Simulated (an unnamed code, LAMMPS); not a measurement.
# Glassy 57SiO2-27Al2O3-16BaO (mol %) (149 atoms): geometry optimisation, part 2 of 3

How does glassy 57SiO2-27Al2O3-16BaO (mol %) (149 atoms) relax, and what do bonds, charges and levels look like afterwards?

unnamed code; Kohn-Sham DFT, RPBE, PAW (set soft_2), plane waves.

The cell: 25 Si, 24 Al, 7 Ba and 93 O. The quench rate of 25 K/ps is orders of magnitude faster than experiment. The starting topology of bonds comes from the classical model. Only the Γ point is sampled, in a cell whose shortest periodic width is 12 Å. The levels lack spin–orbit coupling.

So far. Step 3 (Single point at the start): The r.m.s. force component of 1.4 eV/Å sets the starting point.

### 4. Relaxation

The atoms are relaxed in the fixed cell, aiming at the force tolerance of the input.

input.yaml

```yaml
crystal:
  lattice:
    - [12.2866, 0.0, 0.0]
    - [0.0, 12.2866, 0.0]
    - [0.0, 0.0, 12.2866]
  atoms:
    [... the 149 atom lines of step 3 ...]
kpoints:
  mp_grid: { grid: [1, 1, 1] }
hamiltonian:
  xc: rpbe
scf:
  occupations: { method: fixed }
output:
  forces: true
relax:
  f_tol: 0.05
  max_steps: 120
```

Run with:

```
dft run input.yaml --threads 8 --pin off --max-ram 15872MiB --backend cpu --events-out ev --progress --plain --runs-dir out
```

Numbers of over 12 decimals in the logs are rounded to 6 here.

What it wrote:

```text
[...]
Crystal: 149 atoms, lattice volume = 1854.792 Å³
Basis set: ecut = 420 eV, 36257 PW (Γ), exchange–correlation on 180×180×180 points (8 copies of the dense FFT grid, shifted against one another)
Bands: 549, of which v1, the nominal top of the filled ones, is band 400 counted from 1 (399 counted from 0)
Symmetry: 1 space group operations
[...]
k-points: 1
[...]
SCF iter   1: F=—  HF=-123760.625570 eV  |F-HF|=—  |Δ(HF+E_count)|=         —  Δρ=4.47e-3  dr2=4.11e-1  ethr=1.77e-3  ⟨swp⟩=7.0  Hψ=1907  notcnv=0  defer=147
[...]
SCF iter   7: F=-123760.602361 eV  HF=-123760.602360 eV  |F-HF|=1.02e-6  |Δ(HF+E_count)|=   2.56e-5  Δρ=1.83e-5  dr2=5.19e-6  ethr=2.20e-9  ⟨swp⟩=4.0  Hψ=1333  notcnv=0
SCF 1 converged in 7 iterations: F = -123760.602361 eV  dr2 = 5.19e-6
[...]
relax step   1: F+E_penalty+E_count = -123760.60236077 eV  Δ(F+E_penalty+E_count) = +0.000e0 eV  max|allowed force component| = 4.902e0 eV/Å  Δτ_max = 0.0000 Å  (7 SCF iters, dr2 threshold 6.25e-5 eV, accepted)
[... from here on, the SCF cycles and remarks between the steps are left out ...]
relax step   2: F+E_penalty+E_count = -123767.71426777 eV  Δ(F+E_penalty+E_count) = -7.112e0 eV  max|allowed force component| = 2.661e0 eV/Å  Δτ_max = 0.1950 Å  (6 SCF iters, dr2 threshold 1.00e-4 eV, accepted)
relax step   3: F+E_penalty+E_count = -123772.59434321 eV  Δ(F+E_penalty+E_count) = -4.880e0 eV  max|allowed force component| = 1.160e0 eV/Å  Δτ_max = 0.1950 Å  (8 SCF iters, dr2 threshold 1.00e-4 eV, accepted)
relax step   4: F+E_penalty+E_count = -123773.67679093 eV  Δ(F+E_penalty+E_count) = -1.082e0 eV  max|allowed force component| = 6.160e-1 eV/Å  Δτ_max = 0.2000 Å  (6 SCF iters, dr2 threshold 1.00e-4 eV, accepted)
relax step   5: F+E_penalty+E_count = -123774.26336289 eV  Δ(F+E_penalty+E_count) = -5.866e-1 eV  max|allowed force component| = 4.845e-1 eV/Å  Δτ_max = 0.1947 Å  (7 SCF iters, dr2 threshold 7.21e-5 eV, accepted)
relax step   6: F+E_penalty+E_count = -123774.51880186 eV  Δ(F+E_penalty+E_count) = -2.554e-1 eV  max|allowed force component| = 3.667e-1 eV/Å  Δτ_max = 0.2000 Å  (6 SCF iters, dr2 threshold 6.62e-5 eV, accepted)
relax step   7: F+E_penalty+E_count = -123774.68446398 eV  Δ(F+E_penalty+E_count) = -1.657e-1 eV  max|allowed force component| = 2.151e-1 eV/Å  Δτ_max = 0.2000 Å  (7 SCF iters, dr2 threshold 7.70e-5 eV, accepted)
relax step   8: F+E_penalty+E_count = -123774.76330289 eV  Δ(F+E_penalty+E_count) = -7.884e-2 eV  max|allowed force component| = 3.315e-1 eV/Å  Δτ_max = 0.1968 Å  (7 SCF iters, dr2 threshold 1.59e-5 eV, accepted)
relax step   9: F+E_penalty+E_count = -123774.84948429 eV  Δ(F+E_penalty+E_count) = -8.618e-2 eV  max|allowed force component| = 2.415e-1 eV/Å  Δτ_max = 0.1961 Å  (7 SCF iters, dr2 threshold 3.78e-5 eV, accepted)
relax step  10: F+E_penalty+E_count = -123774.92928008 eV  Δ(F+E_penalty+E_count) = -7.980e-2 eV  max|allowed force component| = 2.181e-1 eV/Å  Δτ_max = 0.1908 Å  (7 SCF iters, dr2 threshold 3.10e-5 eV, accepted)
relax step  11: F+E_penalty+E_count = -123774.98540757 eV  Δ(F+E_penalty+E_count) = -5.613e-2 eV  max|allowed force component| = 2.334e-1 eV/Å  Δτ_max = 0.1951 Å  (7 SCF iters, dr2 threshold 2.53e-5 eV, accepted)
relax step  12: F+E_penalty+E_count = -123775.00498435 eV  Δ(F+E_penalty+E_count) = -1.958e-2 eV  max|allowed force component| = 2.260e-1 eV/Å  Δτ_max = 0.0911 Å  (6 SCF iters, dr2 threshold 4.44e-5 eV, accepted)
relax step  13: F+E_penalty+E_count = -123774.95426208 eV  Δ(F+E_penalty+E_count) = +5.072e-2 eV  max|allowed force component| = 5.061e-1 eV/Å  Δτ_max = 0.2000 Å  (7 SCF iters, dr2 threshold 4.79e-5 eV, rejected (line search))
relax step  14: F+E_penalty+E_count = -123775.07376567 eV  Δ(F+E_penalty+E_count) = -6.878e-2 eV  max|allowed force component| = 1.549e-1 eV/Å  Δτ_max = 0.0740 Å  (9 SCF iters, accepted)
relax step  15: F+E_penalty+E_count = -123775.10528828 eV  Δ(F+E_penalty+E_count) = -3.152e-2 eV  max|allowed force component| = 2.382e-1 eV/Å  Δτ_max = 0.1000 Å  (7 SCF iters, dr2 threshold 1.13e-5 eV, accepted)
relax step  16: F+E_penalty+E_count = -123775.12816556 eV  Δ(F+E_penalty+E_count) = -2.288e-2 eV  max|allowed force component| = 3.687e-1 eV/Å  Δτ_max = 0.0818 Å  (6 SCF iters, dr2 threshold 2.67e-5 eV, accepted)
relax step  17: F+E_penalty+E_count = -123775.11225047 eV  Δ(F+E_penalty+E_count) = +1.592e-2 eV  max|allowed force component| = 5.292e-1 eV/Å  Δτ_max = 0.1332 Å  (6 SCF iters, dr2 threshold 1.00e-4 eV, rejected (line search))
relax step  18: F+E_penalty+E_count = -123775.17872060 eV  Δ(F+E_penalty+E_count) = -5.056e-2 eV  max|allowed force component| = 2.753e-1 eV/Å  Δτ_max = 0.0666 Å  (9 SCF iters, accepted)
relax step  19: F+E_penalty+E_count = -123775.18941421 eV  Δ(F+E_penalty+E_count) = -1.069e-2 eV  max|allowed force component| = 3.464e-1 eV/Å  Δτ_max = 0.0974 Å  (6 SCF iters, dr2 threshold 4.22e-5 eV, accepted)
relax step  20: F+E_penalty+E_count = -123775.19299859 eV  Δ(F+E_penalty+E_count) = -3.584e-3 eV  max|allowed force component| = 1.815e-1 eV/Å  Δτ_max = 0.1500 Å  (6 SCF iters, dr2 threshold 6.69e-5 eV, accepted)
relax step  21: F+E_penalty+E_count = -123775.20933919 eV  Δ(F+E_penalty+E_count) = -1.634e-2 eV  max|allowed force component| = 1.448e-1 eV/Å  Δτ_max = 0.1238 Å  (6 SCF iters, dr2 threshold 9.04e-6 eV, accepted)
relax step  22: F+E_penalty+E_count = -123775.14406356 eV  Δ(F+E_penalty+E_count) = +6.528e-2 eV  max|allowed force component| = 2.728e-1 eV/Å  Δτ_max = 0.2000 Å  (8 SCF iters, dr2 threshold 5.76e-6 eV, rejected (line search))
relax step  23: F+E_penalty+E_count = -123775.21552033 eV  Δ(F+E_penalty+E_count) = -6.181e-3 eV  max|allowed force component| = 1.206e-1 eV/Å  Δτ_max = 0.0262 Å  (10 SCF iters, accepted)
relax step  24: F+E_penalty+E_count = -123775.20559535 eV  Δ(F+E_penalty+E_count) = +9.925e-3 eV  max|allowed force component| = 1.646e-1 eV/Å  Δτ_max = 0.1000 Å  (7 SCF iters, dr2 threshold 9.26e-6 eV, rejected (line search))
relax step  25: F+E_penalty+E_count = -123775.21970112 eV  Δ(F+E_penalty+E_count) = -4.181e-3 eV  max|allowed force component| = 3.637e-2 eV/Å  Δτ_max = 0.0214 Å  (9 SCF iters, accepted)
SCF converged after 9 iterations
Free energy (F): -123775.219701 eV
[...]
Internal energy: -123775.219701 eV  (E = F + TS)
E sigma→0 (E₀):  -123775.219701 eV
Fermi energy:    5.223158 eV
[...]
--- Forces (eV/Å), atoms counted from 1 ---
  atom   1  Si    -0.01519981     0.01434151    -0.01627164
  atom   2  Si    -0.00277993     0.00544235    -0.01010953
  atom   3  Si    -0.00334740    -0.00095229    -0.01352312
  atom   4  Si     0.00625775     0.00895953    -0.00419878
  atom   5  Si     0.00773519    -0.01269475    -0.01061872
  atom   6  Si    -0.00109591    -0.00816461     0.00146953
  atom   7  Si    -0.00000082    -0.00141356    -0.00568902
  atom   8  Si    -0.00566564    -0.00489111     0.01180274
  atom   9  Si     0.00051331     0.00056425    -0.02162877
  atom  10  Si    -0.00043752    -0.00355797    -0.01352973
  atom  11  Si    -0.00454410     0.00820188     0.00498395
  atom  12  Si     0.01736036    -0.00601077     0.00945903
  atom  13  Si    -0.02649315     0.00128839    -0.01028611
  atom  14  Si    -0.00503416    -0.00836210     0.00617228
[...]
atom 148  O      0.00270087     0.00205597     0.00690482
  atom 149  O      0.00917345     0.00124579    -0.00127882
  max |Σ_I F_I| component: 5.35e-5 eV/Å
--- Relaxed structure (25 steps of the walk, 21 accepted, 0 SCFs on fresh bases) ---
  F+E_penalty+E_count = -123775.21970112 eV   max|allowed force component| = 3.637e-2 eV/Å
  atoms:
    - { symbol: Si, position: [0.215336, 0.279746, 0.823062] }
    - { symbol: Si, position: [0.811884, 0.803683, 0.845407] }
    - { symbol: Si, position: [0.352430, 0.010565, 0.664559] }
    - { symbol: Si, position: [0.412737, 0.917076, 0.320231] }
[...]
- { symbol: O, position: [0.000476197, 0.826075, 0.093201] }
```

It took 4.6 min on 8 threads of Arm Neoverse V2, shared host; peak memory 2.7 GiB.

Relaxation path (22 of 25):

```
step  energy less that of the first step (eV)  largest force component (eV/Å)
   1                                   0.0000                          4.9017
   2                                  -7.1119                          2.6605
   3                                 -11.9920                          1.1595
   4                                 -13.0744                          0.6160
   6                                 -13.9164                          0.3667
   7                                 -14.0821                          0.2151
   8                                 -14.1609                          0.3315
   9                                 -14.2471                          0.2415
  10                                 -14.3269                          0.2181
  11                                 -14.3830                          0.2334
  12                                 -14.4026                          0.2260
  14                                 -14.4714                          0.1549
  15                                 -14.5029                          0.2382
  16                                 -14.5258                          0.3687
  17                                 -14.5099                          0.5292
  18                                 -14.5764                          0.2753
  19                                 -14.5871                          0.3464
  20                                 -14.5906                          0.1815
  22                                 -14.5417                          0.2728
  23                                 -14.6132                          0.1206
  24                                 -14.6032                          0.1646
  25                                 -14.6173                          0.0364
```

Relaxation steps 13, 17, 22, 24 were tried and not accepted.

The atoms that moved most (Å):

```
atom      dx      dy      dz  length
Ba52  -0.494  -0.894  -1.212   1.585
Ba56  -0.061  -0.703  -0.393   0.807
O117   0.615  -0.003  -0.381   0.724
Ba51  -0.248   0.596   0.037   0.646
 O82   0.032   0.447   0.229   0.503
 O84  -0.378   0.178  -0.252   0.488
O122  -0.004  -0.453   0.167   0.482
 O91  -0.412   0.132  -0.169   0.465
```

The relaxation changed the energy by -98.1 meV/atom, and atoms moved by 0.28 Å r.m.s., 1.6 Å at most.

### 5. Local order after relaxation

Bonds before and after, by the cutoffs listed below:

```
pair  bonds before  bonds after  mean before (Å)  mean after (Å)  spread before (Å)  spread after (Å)
O-Si           100          102            1.611           1.652              0.052             0.055
O-Al           101          104            1.787           1.824              0.126             0.106
O-Ba            61           57            3.012           2.889              0.241             0.213
```

Density 3.40 g/cm³, 12.45 Å³ an atom.

Pair distribution functions g(r), in bins of 0.2 Å:

```
r (Å)  total   O-O   O-Si  O-Al  O-Ba  Si-Si  Si-Al
 1.50   0.13  0.00   0.64  0.00  0.00   0.00   0.00
 1.70   3.44  0.00  10.88  5.75  0.00   0.00   0.00
 1.90   0.89  0.00   0.36  4.05  0.00   0.00   0.00
 2.10   0.09  0.00   0.00  0.47  0.00   0.00   0.00
 2.30   0.06  0.06   0.06  0.12  0.00   0.00   0.00
 2.50   0.59  1.22   0.00  0.10  1.38   0.00   0.00
 2.70   1.64  3.71   0.05  0.09  1.69   0.31   0.33
 2.90   1.25  2.09   0.15  0.35  2.85   0.83   1.72
 3.10   1.16  1.29   0.42  0.66  1.30   2.96   4.13
 3.30   0.93  0.65   0.97  0.86  0.74   1.35   2.20
 3.50   0.95  0.61   1.20  1.24  0.93   0.00   0.72
 3.70   0.94  0.57   1.54  1.09  0.58   0.67   0.64
 3.90   1.07  0.64   1.33  1.62  1.19   0.91   0.33
 4.10   1.05  0.50   1.76  1.58  0.95   0.97   0.44
 4.30   1.06  0.68   1.40  1.50  0.80   1.17   1.19
 4.50   1.09  1.00   1.18  1.08  1.17   1.18   1.47
 4.70   0.88  1.12   0.59  0.82  1.13   0.65   0.55
 4.90   0.94  1.42   0.51  0.54  1.08   1.49   0.72
 5.10   1.07  1.40   0.70  0.67  1.51   1.36   0.99
 5.30   1.13  1.47   0.86  0.74  1.29   1.17   0.97
 5.50   0.91  0.97   0.81  0.72  0.94   1.33   1.47
 5.70   0.93  0.91   1.07  0.98  0.67   1.02   0.72
 5.90   0.96  0.80   1.18  1.13  0.91   0.89   0.81
```

Bonds by pair of elements; cutoffs follow the first minimum of g(r), held within bounds set by covalent radii, and pairs that aren't listed don't count as bonded:

```
pair A-B  cutoff (Å)  bonds  mean length (Å)  spread (Å)  shortest (Å)  B about A  A about B
    O-Si        2.16    102             1.65       0.055          1.57       1.10       4.08
    O-Al        2.43    104             1.82       0.106          1.72       1.12       4.33
    O-Ba        3.38     57             2.89       0.213          2.52      0.613       8.14
```

How many atoms have how many bonded neighbours:

```
element  mean   2   3   4  5  6  7  8  10  11
     Al  4.33   0   0  18  4  2  0  0   0   0
     Ba  8.14   0   0   0  0  1  2  2   1   1
      O  2.83  28  53  12  0  0  0  0   0   0
     Si  4.08   0   0  23  2  0  0  0   0   0
```

Bond angles (no mean is given where the spread exceeds 20°):

```
  angle  count  mean (°)  spread (°)
 O-Al-O    178       108        19.8
 O-Si-O    158       109        10.8
Al-O-Si     71       129        14.4
Al-O-Ba     63       106          16
```

Oxygen atoms by the number of network formers (Si, P, Ge, B, Al, As, Ga) bound to them:

```
network formers bound to O  O atoms  per cent
                         0        0         0
                         1        0         0
                         2       73      78.5
                         3       20      21.5
```

Network units: each former by its oxygen neighbours and how many of them bridge to another former:

```
former  O neighbours  bridging O  atoms
    Si             4           4     23
    Si             5           5      2
    Al             4           4     18
    Al             5           5      4
    Al             6           6      2
```

Bond length by coordination (bonds to H left out):

```
element  coordination  atoms  mean bond length (Å)
     Al             4     18                  1.78
     Al             5      4                  1.90
     Al             6      2                  1.96
     Ba             6      1                  2.85
     Ba             7      2                  2.92
     Ba             8      2                  2.83
     Ba            10      1                  2.92
     Ba            11      1                  2.93
      O             2     28                  1.67
      O             3     53                  2.02
      O             4     12                  2.25
     Si             4     23                  1.64
     Si             5      2                  1.76
```

Rings of the network by King's shortest-path rule, up to 12 atoms, one path for each pair of neighbours; H, halogens, alkali and alkaline-earth atoms are left out, and the last column divides by all other atoms, bonded or not:

```
ring size (atoms)  rings  per network atom
                4      9             0.063
                6     14             0.099
                8     40             0.282
               10     48             0.338
               12     32             0.225
```

First main peaks of g(r), for some of the pairs, lie near 2.7 Å (O-O), 1.6 Å (O-Si), 1.8 Å (O-Al), 2.8 Å (O-Ba), 3.1 Å (Si-Si) and 3.1 Å (Si-Al). With the cutoffs above, 75 % of Al atoms have 4, 29 % of Ba atoms have 7 and as many 8, 57 % of O atoms have 3 and 92 % of Si atoms have 4 bonded neighbours. 78 % of the oxygens bridge two formers (Si and Al) and 0 % are non-bridging; 22 % join three. The commonest Si unit has 4 oxygens, 4 of them shared with other formers (23 of 25 atoms). Rings of 10 atoms are the most common (34 % of those counted); sizes run from 4 to 12, where the search stops.

(Continued in part 3 of 3.)

[Logs are printed without paths, hosts, clocks, repeated set-up lines and the standing remarks that a program may print on its own settings, such as how far it seeks lower states.]

[Hosts, paths, dates, database ids (printed as entryN), source tags and the programs' standing remarks are cut or masked in the printed files.]
